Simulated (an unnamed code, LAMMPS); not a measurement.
# Rapidly quenched Cu31Zr69 (at. %) (61 atoms): cheaper and dearer calculations compared, part 2 of 3

One fixed geometry of rapidly quenched Cu31Zr69 (at. %) (61 atoms) is solved on a ladder of settings. A setting counts as converged where the r.m.s. difference of forces stays under 1 % of the r.m.s. force.

unnamed code; Kohn-Sham DFT, PBE, PAW (set soft_2), plane waves.

The cell: 19 Cu and 42 Zr. The quench rate of 3 K/ps is orders of magnitude faster than experiment. The starting topology of bonds comes from the classical model.

So far. Step 4 (Functional r2SCAN (500 eV)): Forces differ from the reference by 55 meV/Å r.m.s., 24 % of their size; the pressure by -1.0 GPa.

## 5. Cutoff 250 eV

A lower cutoff means fewer plane waves; the question is what that does to the forces. It goes from 420 to 250 eV.

This step: Kohn-Sham DFT, PBE, PAW (set soft_2), plane waves (unnamed code).

input.yaml

```yaml
crystal:
  lattice:
    - [10.76789, 0.0, 0.0]
    - [0.0, 10.76789, 0.0]
    - [0.0, 0.0, 10.76789]
  atoms:
    [... the 61 atom lines of step 3 ...]
kpoints:
  mp_grid: { grid: [2, 2, 2] }
hamiltonian:
  xc: pbe
scf:
  occupations: { method: cold, width: 0.15 }
output:
  forces: true
  stress: true
  populations: intrinsic
  dos:
    method: { smearing: { sigma: 0.1 } }
    de: 0.1
    projected: { site_lists: { Cu: [Cu], Zr: [Zr] } }
  eigenvalues: true
basis:
  ecutwfc: "250 eV"
```

On the command line:

```console
$ dft run input.yaml --threads 8 --pin off --max-ram 15872MiB --backend cpu --events-out ev --progress --plain --runs-dir out
```

Numbers of over 12 decimals in the logs are rounded to 6 here.

The program printed:

```text
Warning: basis.ecutwfc = 250 eV is below the records' recommended 420 eV, and the density's cutoff is lower with it unless basis.ecutrho_ratio is high enough to keep the records' density cutoff: compare with a run at a higher cutoff
[...]
Crystal: 61 atoms, lattice volume = 1248.509 Å³
Basis set: ecut = 250 eV, 11075 PW (Γ), exchange–correlation on 120×120×120 points (8 copies of the dense FFT grid, shifted against one another)
Bands: 519, of which v1, the nominal top of the filled ones, is band 433 counted from 1 (432 counted from 0)
Symmetry: 1 space group operations
[...]
k-points: 8
[...]
SCF iter   1: F=—  HF=-301549.105664 eV  |F-HF|=—  |Δ(HF+E_count)|=         —  Δρ=2.54e-2  dr2=5.20e0  ethr=1.77e-3  ⟨swp⟩=4.0  Hψ=12737  notcnv=0
[...]
SCF iter  10: F=-301544.147123 eV  HF=-301544.147123 eV  |F-HF|=7.15e-8  |Δ(HF+E_count)|=   3.22e-8  S|Δr|=    0.00e0  Δρ=2.75e-6  dr2=6.97e-8  ethr=1.16e-11  ⟨swp⟩=8.0  Hψ=13741  notcnv=0
SCF 1 converged in 10 iterations: F = -301544.147123 eV  dr2 = 6.97e-8
[...]
SCF converged after 10 iterations
[...]
Free energy (F): -301544.147123 eV
[...]
Internal energy: -301544.139502 eV  (E = F + TS)
E sigma→0 (E₀):  -301544.144583 eV
Entropy (-TS):   -0.007621 eV (-0.125 meV/atom)
Fermi energy:    13.721111 eV
[...]
--- Forces (eV/Å), atoms counted from 1 ---
  atom   1  Cu     0.03858226     0.15193831     0.13196154
  atom   2  Cu    -0.27666269     0.00309733     0.17302442
  atom   3  Cu    -0.16134563    -0.02167408     0.08418080
  atom   4  Cu     0.15579759     0.00178891    -0.21335694
  atom   5  Cu     0.28140559    -0.17136604    -0.01922995
  atom   6  Cu    -0.06167125    -0.14322474     0.07672213
  atom   7  Cu    -0.04577550    -0.01471098     0.16533561
  atom   8  Cu     0.01030914     0.05872085     0.13466374
  atom   9  Cu    -0.03211527    -0.09568462    -0.07272867
  atom  10  Cu    -0.16185943     0.02594217    -0.03999698
  atom  11  Cu    -0.23395595     0.09048702     0.19522591
  atom  12  Cu     0.05922817    -0.11601201    -0.02113118
  atom  13  Cu    -0.27506051     0.21214646     0.12654125
  atom  14  Cu     0.15069929    -0.11249344    -0.11595821
[...]
atom  60  Zr    -0.42234748    -0.11563917    -0.22311290
  atom  61  Zr    -0.19814507     0.19672583     0.34309868
  max |Σ_I F_I| component: 2.57e-5 eV/Å
--- Stress (GPa, compression-positive) ---
       -3.180368       0.399992       0.011592
        0.399992      -2.303233       0.088232
        0.011592       0.088232      -2.449141
  P = ⅓ Tr σ = -2.6442 GPa (-26.442 kbar)
--- Band table (eV; the first three rows and the last of 8) ---
[...]
--- intrinsic populations: 61 sites ---
  site symbol       q [e]
     0     Cu     18.7076
     1     Cu     18.6552
     2     Cu     18.6593
[...]
60     Zr     12.1885
  spilling = -0.000000 (of n_electrons = 865.000000)
```

Elapsed: 3.3 min, on 8 threads of Arm Neoverse N1, shared host; peak memory 10 GiB; 18 min of CPU time.

The program notes that the cutoff lies under the one recommended for these potentials.

Forces differ from the reference by 67 meV/Å r.m.s., 30 % of their size, far over a tolerance of 1 %; the energy by +888 meV/atom and the pressure by +0.73 GPa. The setting is coarser than the default on purpose.

## 6. Support functions low

With localised support functions most steps grow linearly with size, though the diagonalisation grows faster unless the density matrix is cut; this run measures error and cost at this size. The level low gives here a grid of 48×48×48 points and a radius of 4.09 Å.

This step: Kohn-Sham DFT, PBE, PAW (set soft_2), localised support functions (low) (unnamed code).

input.yaml, the sections that differ from step 5:

```yaml
scf:
  occupations: { method: cold, width: 0.15 }
  eigensolver: { kind: { support_functions: { accuracy: low } } }
  max_iter: 150
output:
  forces: true
  stress: true
  eigenvalues: true
# crystal, kpoints, hamiltonian: as in step 5
# basis: removed
```

The program printed:

```text
Warning: scf.eigensolver.kind.support_functions: disabling space-group detection — the functions' gradient is summed over unrotated k-points, so no spatial operation reduces the k-mesh or symmetrises the density; time reversal is kept, so that k and −k are solved as one point where they differ and the mesh holds both, and exact exchange and, on two spinor components, a DFT+U term hold to it where the run has them: [...]
settings of this run that can trade accuracy for cost: scf.eigensolver.kind.support_functions; scf.eigensolver.kind.support_functions.accuracy: low [...]
[...]
Crystal: 61 atoms, lattice volume = 1248.509 Å³
Basis set: ecut = 420 eV, 24303 PW (Γ), exchange–correlation on 144×144×144 points (8 copies of the dense FFT grid, shifted against one another)
Bands: 519, of which v1, the nominal top of the filled ones, is band 433 counted from 1 (432 counted from 0)
Symmetry: 1 space group operations
k-points: 8
[...]
Eigensolver: Support functions (low, 48×48×48 points, laid for a spacing of at most 0.228497 Å, radius 4.087017 Å, 2 species' potentials softened for the grid, 2 wholly corrected for its errors in the mean over positions, 2 with the egg-box correction, energy correction by stochastic trace)
[...]
SCF iter   1: F=—  HF=-302173.192144 eV  |F-HF|=—  |Δ(HF+E_count)|=         —  Δρ=1.09e0  dr2=1.71e4  ethr=1.00e-1
[...]
SCF iter  26: F=—  HF=-301598.301433 eV  |F-HF|=—  |Δ(HF+E_count)|=   3.91e-3  S|Δr|=    0.00e0  Δρ=4.98e-5  dr2=2.66e-5  ethr=1.96e-8  κ⁻¹=5.4e-6(r=7)
SCF iter  27: F=-301598.304567 eV  HF=-301598.304567 eV  |F-HF|=8.85e-7  |Δ(HF+E_count)|=   3.13e-3  S|Δr|=    0.00e0  Δρ=1.13e-5  dr2=1.31e-6  ethr=3.08e-9
SCF 1 converged in 27 iterations: F = -301598.352663 eV  dr2 = 1.31e-6
[...]
SCF converged after 27 iterations
[...]
Free energy (F): -301598.352663 eV
[...]
Internal energy: -301598.346802 eV  (E = F + TS)
E sigma→0 (E₀):  -301598.350709 eV
Entropy (-TS):   -0.005862 eV (-0.096 meV/atom)
Fermi energy:    13.767681 eV
[...]
Σ components = -301598.352663   (vs F -301598.352663, Δ=0.00e0)
--- Forces (eV/Å), atoms counted from 1 ---
  atom   1  Cu     0.00655261     0.15372994     0.13084605
  atom   2  Cu    -0.22470755    -0.00076381     0.13133495
  atom   3  Cu    -0.09104629    -0.01756817     0.06969321
  atom   4  Cu     0.09072545     0.01063767    -0.25609174
[...]
atom  61  Zr    -0.22149703     0.23753890     0.34241738
  max |Σ_I F_I| component: 5.47e-3 eV/Å
--- Stress (GPa, compression-positive) ---
       -3.781038       0.354773       0.018473
        0.354773      -3.030842       0.197192
        0.018472       0.197190      -3.245186
  P = ⅓ Tr σ = -3.3524 GPa (-33.524 kbar)
--- Band table (eV; the first three rows and the last of 8) ---
[...]
```

Elapsed: 9.8 min, on 8 threads; peak memory 3 GiB; 65 min of CPU time.

The program notes that the band table was not solved further than the SCF left it and it switched symmetry off.

Keys that differ from the reference: support_functions.accuracy = "low" and scf.max_iter = 150.

Forces differ from the reference by 0.86 meV/Å r.m.s., 0.38 % of their size, within a tolerance of 1 %; the energy by -1.0 meV/atom.

## 7. Functional revPBE

This functional strengthens the gradient correction of exchange, which tends to weaken binding against PBE.

This step: Kohn-Sham DFT, revPBE, PAW (set soft_2), plane waves (unnamed code).

input.yaml, the sections that differ from step 6:

```yaml
hamiltonian:
  xc: revpbe
scf:
  occupations: { method: cold, width: 0.15 }
output:
  forces: true
  stress: true
  populations: true
  dos:
    method: { smearing: { sigma: 0.15 } }
    de: 0.1
    projected: { site_lists: { Cu: [Cu], Zr: [Zr] } }
  eigenvalues: true
# crystal, kpoints: as in step 6
```

The program printed:

```text
[...]
Crystal: 61 atoms, lattice volume = 1248.509 Å³
Basis set: ecut = 420 eV, 24303 PW (Γ), exchange–correlation on 144×144×144 points (8 copies of the dense FFT grid, shifted against one another)
Bands: 519, of which v1, the nominal top of the filled ones, is band 433 counted from 1 (432 counted from 0)
Symmetry: 1 space group operations
[...]
k-points: 8
[...]
SCF iter   1: F=—  HF=-301873.058648 eV  |F-HF|=—  |Δ(HF+E_count)|=         —  Δρ=6.72e-3  dr2=1.69e0  ethr=1.77e-3  ⟨swp⟩=4.1  Hψ=12872  notcnv=0
[...]
SCF iter   9: F=—  HF=-301872.966560 eV  |F-HF|=—  |Δ(HF+E_count)|=   2.79e-7  S|Δr|=    0.00e0  Δρ=6.62e-6  dr2=5.58e-7  ethr=3.19e-10  ⟨swp⟩=2.0  Hψ=7058  notcnv=0
SCF iter  10: F=-301872.966560 eV  HF=-301872.966560 eV  |F-HF|=8.00e-8  |Δ(HF+E_count)|=   7.70e-8  S|Δr|=    0.00e0  Δρ=2.85e-6  dr2=8.26e-8  ethr=1.16e-11  ⟨swp⟩=7.0  Hψ=17519  notcnv=0
SCF 1 converged in 10 iterations: F = -301872.966560 eV  dr2 = 8.26e-8
[...]
SCF converged after 10 iterations
[...]
Free energy (F): -301872.966560 eV
[...]
Internal energy: -301872.960974 eV  (E = F + TS)
E sigma→0 (E₀):  -301872.964698 eV
Entropy (-TS):   -0.005586 eV (-0.092 meV/atom)
Fermi energy:    13.839542 eV
[...]
Σ components = -301872.966560   (vs F -301872.966560, Δ=0.00e0)
--- Forces (eV/Å), atoms counted from 1 ---
  atom   1  Cu     0.01205832     0.14299992     0.14529780
  atom   2  Cu    -0.21870272     0.00847945     0.14471221
  atom   3  Cu    -0.08373524    -0.01821428     0.07107188
  atom   4  Cu     0.09744619     0.01196476    -0.25961881
[...]
atom  61  Zr    -0.20222490     0.24284598     0.33739817
  max |Σ_I F_I| component: 5.77e-6 eV/Å
--- Stress (GPa, compression-positive) ---
       -1.987226       0.365789       0.006109
        0.365789      -1.216091       0.195794
        0.006109       0.195794      -1.423101
  P = ⅓ Tr σ = -1.5421 GPa (-15.421 kbar)
--- Band table (eV; the first three rows and the last of 8) ---
[...]
--- Löwdin populations: 61 sites ---
  site symbol       q [e]
     0     Cu     18.6299
     1     Cu     18.5775
     2     Cu     18.5805
[...]
60     Zr     12.0440
  spilling = 0.007725 (of n_electrons = 865.000000)
```

The job ended after 6.3 min (8 threads; peak memory 12 GiB).

Forces differ from the reference by 12 meV/Å r.m.s., 5.3 % of their size; the pressure by +1.8 GPa.

## 8. Dispersion D3(BJ)+ATM

Semilocal functionals miss long-range dispersion, so a term for it is added. Such a term doesn't depend on the density, so the levels stay.

This step: Kohn-Sham DFT, PBE+D3(BJ) with three-body term, PAW (set soft_2), plane waves (unnamed code).

Changes to input.yaml since step 7:

```diff
@@ -10,3 +10,4 @@
 hamiltonian:
-  xc: revpbe
+  xc: pbe
+  dispersion: d3bjatm
 scf:
```

The program printed:

```text
[...]
Crystal: 61 atoms, lattice volume = 1248.509 Å³
Basis set: ecut = 420 eV, 24303 PW (Γ), exchange–correlation on 144×144×144 points (8 copies of the dense FFT grid, shifted against one another)
Bands: 519, of which v1, the nominal top of the filled ones, is band 433 counted from 1 (432 counted from 0)
Symmetry: 1 space group operations
[...]
k-points: 8
[...]
SCF iter   1: F=—  HF=-301626.935612 eV  |F-HF|=—  |Δ(HF+E_count)|=         —  Δρ=5.81e-3  dr2=1.59e0  ethr=1.77e-3  ⟨swp⟩=4.1  Hψ=12886  notcnv=0
[...]
SCF iter   9: F=—  HF=-301626.850005 eV  |F-HF|=—  |Δ(HF+E_count)|=   7.31e-8  S|Δr|=    0.00e0  Δρ=8.29e-6  dr2=6.79e-7  ethr=1.65e-10  ⟨swp⟩=2.0  Hψ=7192  notcnv=0
SCF iter  10: F=-301626.850005 eV  HF=-301626.850005 eV  |F-HF|=3.98e-8  |Δ(HF+E_count)|=   1.12e-7  S|Δr|=    0.00e0  Δρ=1.93e-6  dr2=4.60e-8  ethr=1.16e-11  ⟨swp⟩=7.0  Hψ=17732  notcnv=0
SCF 1 converged in 10 iterations: F = -301626.850005 eV  dr2 = 4.60e-8
[...]
SCF converged after 10 iterations
[...]
Free energy (F): -301626.850005 eV
[...]
Internal energy: -301626.843462 eV  (E = F + TS)
E sigma→0 (E₀):  -301626.847824 eV
Entropy (-TS):   -0.006542 eV (-0.107 meV/atom)
Fermi energy:    13.767706 eV
[...]
Σ components = -301626.850005   (vs F -301626.850005, Δ=0.00e0)
--- Forces (eV/Å), atoms counted from 1 ---
  atom   1  Cu     0.01316486     0.15429421     0.13271272
  atom   2  Cu    -0.22093663     0.00028034     0.13224692
  atom   3  Cu    -0.10109712    -0.01597772     0.05993587
  atom   4  Cu     0.08482479     0.01312517    -0.25135025
[...]
atom  61  Zr    -0.22786765     0.22747472     0.34921283
  max |Σ_I F_I| component: 9.26e-6 eV/Å
--- Stress (GPa, compression-positive) ---
       -7.260064       0.355105       0.018528
        0.355105      -6.518762       0.196291
        0.018528       0.196291      -6.733038
  P = ⅓ Tr σ = -6.8373 GPa (-68.373 kbar)
--- Band table (eV; the first three rows and the last of 8) ---
[...]
--- Löwdin populations: 61 sites ---
  site symbol       q [e]
     0     Cu     18.6327
     1     Cu     18.5802
     2     Cu     18.5840
[...]
60     Zr     12.0437
  spilling = 0.007665 (of n_electrons = 865.000000)
```

Elapsed: 7.6 min, on 8 threads; peak memory 12 GiB.

Forces differ from the reference by 5 meV/Å r.m.s., 2.2 % of their size; the pressure by -3.5 GPa.

## 9. Γ point alone

Dropping to Γ tests how far the cell itself samples the zone.

This step: Kohn-Sham DFT, PBE, PAW (set soft_2), plane waves (unnamed code).

Changes to input.yaml since step 8:

```diff
@@ -8,6 +8,5 @@
 kpoints:
-  mp_grid: { grid: [2, 2, 2] }
+  mp_grid: { grid: [1, 1, 1] }
 hamiltonian:
   xc: pbe
-  dispersion: d3bjatm
 scf:
```

The program printed:

```text
[...]
Crystal: 61 atoms, lattice volume = 1248.509 Å³
Basis set: ecut = 420 eV, 24303 PW (Γ), exchange–correlation on 144×144×144 points (8 copies of the dense FFT grid, shifted against one another)
Bands: 519, of which v1, the nominal top of the filled ones, is band 433 counted from 1 (432 counted from 0)
Symmetry: 1 space group operations
[...]
k-points: 1
[...]
SCF iter   1: F=—  HF=-301598.472456 eV  |F-HF|=—  |Δ(HF+E_count)|=         —  Δρ=7.45e-3  dr2=2.01e0  ethr=1.77e-3  ⟨swp⟩=4.0  Hψ=1598  notcnv=0
[...]
SCF iter  10: F=-301598.309638 eV  HF=-301598.309638 eV  |F-HF|=4.84e-8  |Δ(HF+E_count)|=   1.41e-7  S|Δr|=    0.00e0  Δρ=2.12e-6  dr2=5.72e-8  ethr=1.16e-11  ⟨swp⟩=7.0  Hψ=1817  notcnv=0
SCF 1 converged in 10 iterations: F = -301598.309638 eV  dr2 = 5.72e-8
[...]
SCF converged after 10 iterations
[...]
Free energy (F): -301598.309638 eV
[...]
Internal energy: -301598.318218 eV  (E = F + TS)
E sigma→0 (E₀):  -301598.312498 eV
Entropy (-TS):   0.008580 eV (0.141 meV/atom)
Fermi energy:    13.774298 eV
[...]
--- Forces (eV/Å), atoms counted from 1 ---
  atom   1  Cu     0.09292473     0.17926363     0.14757605
  atom   2  Cu    -0.14181221    -0.08800567     0.17178653
  atom   3  Cu    -0.19670044    -0.11531492     0.02077874
  atom   4  Cu     0.10083556    -0.00100197    -0.24682867
  atom   5  Cu     0.35004747    -0.09391727     0.04842915
  atom   6  Cu    -0.02916481    -0.15603933     0.10550440
  atom   7  Cu     0.00723963    -0.02196659     0.17960749
  atom   8  Cu    -0.02850648    -0.00875002     0.12977750
  atom   9  Cu    -0.05015421    -0.13412079    -0.01554370
  atom  10  Cu    -0.08958075     0.01215131    -0.04478078
  atom  11  Cu    -0.33060625    -0.00529505     0.18996470
  atom  12  Cu     0.07147329    -0.17686780     0.07230927
  atom  13  Cu    -0.28939688     0.15814414    -0.08336206
  atom  14  Cu     0.04621959    -0.01908411    -0.08962566
[...]
atom  60  Zr    -0.51795254    -0.08482373    -0.33520985
  atom  61  Zr    -0.28592751     0.28543216     0.46464532
  max |Σ_I F_I| component: 4.44e-5 eV/Å
--- Stress (GPa, compression-positive) ---
       -3.877219       0.501752      -0.093113
        0.501752      -3.156264      -0.001326
       -0.093113      -0.001326      -3.292210
  P = ⅓ Tr σ = -3.4419 GPa (-34.419 kbar)
--- Band table (eV) ---
[...]
--- Löwdin populations: 61 sites ---
  site symbol       q [e]
     0     Cu     18.6162
     1     Cu     18.5735
     2     Cu     18.5783
[...]
60     Zr     12.0270
  spilling = 0.007967 (of n_electrons = 865.000000)
```

It took 27 s on 8 threads; peak memory 2 GiB; 3.4 min of CPU time.

Forces differ from the reference by 117 meV/Å r.m.s., 52 % of their size, far over a tolerance of 1 %; the energy by -0.34 meV/atom and the pressure by -0.072 GPa. The setting is coarser than the default on purpose.

## 10. What each setting buys

Differences are against the plane-wave reference (Kohn-Sham DFT, PBE, PAW (set soft_2), plane waves), whose r.m.s. force component is 0.227 eV/Å. Energies are set beside the reference only for runs with its functional, potentials and electron count. The program adds a Pulay correction for the finite basis to its stress, so pressure follows the cutoff otherwise than in a code without one. Times are for 8 threads of Arm Neoverse N1, shared host. The reference's time includes the DOS, ELF and grids, which some other runs skip.

```csv
run,"Δ force, r.m.s. (meV/Å)",share of r.m.s. force (%),Δ energy (meV/atom),Δ pressure (GPa),cycles,time,host memory (GiB)
reference,-,-,-,-,10,10 min,12
functional r2SCAN (500 eV),55.0,24.3,-,-1.04,16,14 min,12
cutoff 250 eV,67.3,29.7,888,0.726,10,3.3 min,10
support functions low,0.863,0.381,-1.05,0.0179,27,9.8 min,3.0
functional revPBE,12.0,5.31,-,1.83,10,6.3 min,12
dispersion D3(BJ)+ATM,5,2.21,-,-3.47,10,7.6 min,12
Γ point alone,117,51.6,-0.344,-0.0716,10,27 s,2.0
```

(Part 2 of 3 ends here.)

[Logs are printed without paths, hosts, clocks, repeated set-up lines and the standing remarks that a program may print on its own settings, such as how far it seeks lower states.]

[Hosts, paths, dates, database ids (printed as entryN), source tags and the programs' standing remarks are cut or masked in the printed files.]
